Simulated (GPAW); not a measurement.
# STM contrast on Mo2COS MXene monolayer, part 2 of 2

Aim: Tersoff-Hamann images of Mo2COS MXene monolayer at several biases.

GPAW 26.7.0; GPAW, PAW setups; layer in a repeated cell with vacuum, relaxation of atoms and in-plane cell (the session's first sound run).

So far. Step 2 (Relaxing the atoms): The relaxation lowered the energy of the cell by 0.319 eV (energies extrapolated to zero smearing; the optimiser's log prints free energies). The largest force left on a free atom is 0.0097 eV/Å.

## (3) The slab's potential (continued)

Level of this step: GPAW, PAW setups; slab in vacuum (GPAW).

Tip height over the top atom over a1 and a2. Sample bias 0.5 V, constant current at the mean current 3.5 Å over the top atom.

Values in Å, 12 rows by 16 columns, each cell a mean:
```
3.41 3.44 3.46 3.46 3.48 3.50 3.54 3.56 3.56 3.53 3.50 3.47 3.46 3.45 3.43 3.41
3.44 3.45 3.47 3.48 3.49 3.49 3.50 3.51 3.50 3.49 3.49 3.48 3.46 3.45 3.44 3.44
3.44 3.47 3.48 3.48 3.48 3.47 3.47 3.47 3.47 3.48 3.49 3.47 3.46 3.49 3.54 3.50
3.48 3.50 3.50 3.48 3.47 3.46 3.46 3.47 3.49 3.50 3.50 3.49 3.53 3.58 3.58 3.52
3.56 3.56 3.52 3.48 3.47 3.47 3.48 3.51 3.55 3.56 3.54 3.53 3.56 3.57 3.54 3.53
3.59 3.57 3.52 3.48 3.47 3.48 3.51 3.56 3.59 3.57 3.52 3.51 3.52 3.52 3.51 3.57
3.57 3.53 3.50 3.48 3.49 3.50 3.54 3.57 3.56 3.53 3.54 3.59 3.57 3.52 3.53 3.57
3.51 3.49 3.48 3.48 3.48 3.50 3.52 3.52 3.51 3.55 3.63 3.66 3.59 3.52 3.51 3.53
3.45 3.46 3.47 3.46 3.46 3.51 3.55 3.53 3.52 3.58 3.62 3.59 3.54 3.54 3.55 3.52
3.44 3.45 3.45 3.45 3.51 3.58 3.59 3.53 3.51 3.52 3.53 3.52 3.55 3.59 3.58 3.50
3.42 3.42 3.43 3.48 3.53 3.55 3.54 3.52 3.54 3.55 3.52 3.52 3.54 3.55 3.51 3.45
3.39 3.40 3.43 3.45 3.46 3.49 3.53 3.57 3.59 3.58 3.53 3.49 3.46 3.45 3.44 3.41
```
Columns: a1 from 0 to 0.944; rows upwards: a2 from 0 to 0.944.

Local density of states summed over the bias window over a1 and a2. Sample bias 0.5 V, constant height 3.5 Å over the top atom.

Values in units of 1e-7 arbitrary, 12 rows by 16 columns, each cell a mean:
```
3.7 4.5 4.9 5.0 5.3 5.7 6.2 6.7 6.7 6.1 5.6 5.2 4.9 4.9 4.4 3.6
4.8 4.9 5.0 5.2 5.4 5.6 5.8 5.8 5.7 5.5 5.3 5.1 5.0 4.9 5.0 4.9
5.0 5.1 5.3 5.3 5.2 5.0 4.9 5.1 5.2 5.3 5.4 5.2 5.1 5.7 6.3 5.7
5.5 5.7 5.7 5.4 5.0 4.6 4.6 5.1 5.5 5.7 5.7 5.6 6.1 7.0 6.9 5.9
6.5 6.5 6.0 5.4 4.9 4.8 5.1 5.8 6.5 6.6 6.2 6.0 6.5 6.6 6.2 6.1
7.3 6.8 6.0 5.4 5.2 5.3 5.9 6.7 7.3 6.8 6.1 6.0 6.1 6.0 6.0 6.6
6.7 6.1 5.6 5.3 5.4 5.7 6.3 6.7 6.6 6.2 6.2 6.5 6.4 6.1 6.2 6.7
5.8 5.5 5.3 5.2 5.4 5.6 6.0 6.0 6.0 6.3 6.8 6.9 6.5 6.0 5.9 6.1
5.1 4.9 5.0 4.9 5.2 5.9 6.4 6.2 6.1 6.5 6.7 6.5 6.3 6.3 6.4 5.9
4.9 4.9 4.9 5.1 6.0 7.0 7.0 6.2 6.0 6.1 6.1 6.0 6.4 7.1 6.9 5.8
4.0 4.0 4.7 5.5 6.2 6.5 6.2 6.0 6.4 6.4 6.1 6.0 6.3 6.4 5.9 5.0
2.7 3.4 4.6 5.1 5.3 5.6 6.0 6.7 7.3 6.8 6.1 5.6 5.3 5.2 4.8 3.6
```
Columns: a1 from 0 to 0.944; rows upwards: a2 from 0 to 0.944.

The potential is flat to 5.5e-4 eV/Å where it is read, so the vacuum is wide enough.

## (4) A changed run

One more run, with changed settings.

File run.py:

```python
import json
import numpy as np
from ase import Atoms
from gpaw import GPAW, PW

slab = Atoms(
    ['S', 'Mo', 'C', 'Mo', 'O'],
    positions=[
        [-0.00000, 1.81864, 7.00000],
        [1.57499, 0.90932, 8.66557],
        [-0.00000, 0.00000, 9.77657],
        [-0.00000, 1.81864, 10.87416],
        [1.57499, 0.90932, 11.96451]],
    cell=[[3.14998, -0.0, 0.0], [-1.57499, 2.72796, 0.0], [0.0, 0.0, 18.9645]],
    pbc=[True, True, False])

slab.calc = GPAW(mode=PW(500), xc='PBE', kpts={'size': (12, 12, 1), 'gamma': True},
                 occupations={'name': 'fermi-dirac', 'width': 2.0}, nbands='160%',
                 convergence={'density': 1e-05}, maxiter=100,
                 poissonsolver={'dipolelayer': 'xy'},
                 symmetry={'tolerance': 1e-3}, txt='slab.txt')
result = {}
energy = slab.get_potential_energy()
fermi = slab.calc.get_fermi_level()
v = slab.calc.get_electrostatic_potential().mean((0, 1)) - fermi
n = slab.calc.get_pseudo_density().mean((0, 1))
L = slab.cell[2, 2]
z = np.arange(len(v)) * L / len(v)
low, high = slab.positions[:, 2].min(), slab.positions[:, 2].max()
below, above = np.interp([low - 4.8, high + 4.8], z, v)
slopes = [np.interp(x, z, np.gradient(v, z)) for x in (low - 4.8, high + 4.8)]
eps = np.array([[slab.calc.get_eigenvalues(k, s) for k in range(len(slab.calc.get_ibz_k_points()))]
                for s in range(slab.calc.get_number_of_spins())]) - fermi
top, bottom = eps[eps < 0].max(), eps[eps > 0].min()
dipole = slab.get_dipole_moment()[2]
print(f'energy {energy:.4f} eV, Fermi level {fermi:.4f} eV, dipole {dipole:.5f} e A')
print(f'potential 4.8 A off the faces, from the Fermi level: lower {below:.4f} eV, upper {above:.4f} eV')
print(f'slope of the potential there: lower {slopes[0]:.5f}, upper {slopes[1]:.5f} eV/A')
print(f'nearest levels on the mesh: {top:.4f} and {bottom:.4f} eV')
print('magnetic moment', round(slab.get_magnetic_moment(), 3))
result.update(energy=energy, fermi=fermi, dipole=dipole, below=below, above=above, slopes=slopes, edges=[top, bottom],
              z=z.tolist(), v=v.tolist(), n=n.tolist(), positions=slab.positions.tolist(),
              forces=slab.get_forces(apply_constraint=False).tolist(), moments=slab.get_magnetic_moments().tolist())
json.dump(result, open('result.json', 'w'))
```

Command:

```sh
$ OMP_NUM_THREADS=1 OPENBLAS_NUM_THREADS=1 python run.py
```

What it wrote:

```text
gpaw.KohnShamConvergenceError
```

Elapsed: 7.6 min, on 1 thread of Arm Neoverse V1, shared host; peak memory 0.25 GiB.

No converged result was reached; the numbers in the log don't describe the system.

The fault put into the input: a smearing of electronvolts, under a cap of 100 iterations, which ended the run (width = 2.0).

## (5) Results

```yaml
work_function_upper_and_lower_face: 6.216 and 5.262 eV
dipole_along_the_normal: -0.0451 e Å
corrugation_at_minus_0p5_v: 0.281 Å as printed, 0.093 Å or less without short-wave noise
corrugation_at_0p5_v: 0.292 Å as printed, 0.17 Å or less without short-wave noise
```

**Reading.** At -0.5 V and 0.5 V GPAW's map carries short-wave noise, which can't be real at this height: without waves under 1.5 Å it spans 0.093 Å against 0.28 Å printed and 0.17 Å against 0.29 Å printed. The reading below uses the filtered value, which may still be too high. The corrugation at constant current is largest at 0.5 V, where the tip height varies by 0.17 Å over the cell. Negative sample bias images filled states, positive bias empty ones. The two faces differ by 0.95 eV, the step that the slab's dipole makes (e p/(ε0 A) gives 0.95 eV), so the dipole layer is needed. The images are of Tersoff-Hamann type: an s-wave tip, no tip-sample forces, heights closer than in a microscope. The starting lattice was a guess from atomic radii; the relaxation moved it by 4 %. The relaxation of atoms and cell ran in a fully periodic cell without the dipole layer, so the atoms of this polar layer felt a small spurious field. The layer's cell and atoms come from the relaxation; spin-orbit coupling and temperature are left out.

[Logs are printed without paths, hosts, clocks, repeated set-up lines and the standing remarks that a program may print on its own settings, such as how far it seeks lower states.]

[Hosts, paths, dates, database ids (printed as entryN), source tags and the programs' standing remarks are cut or masked in the printed files.]
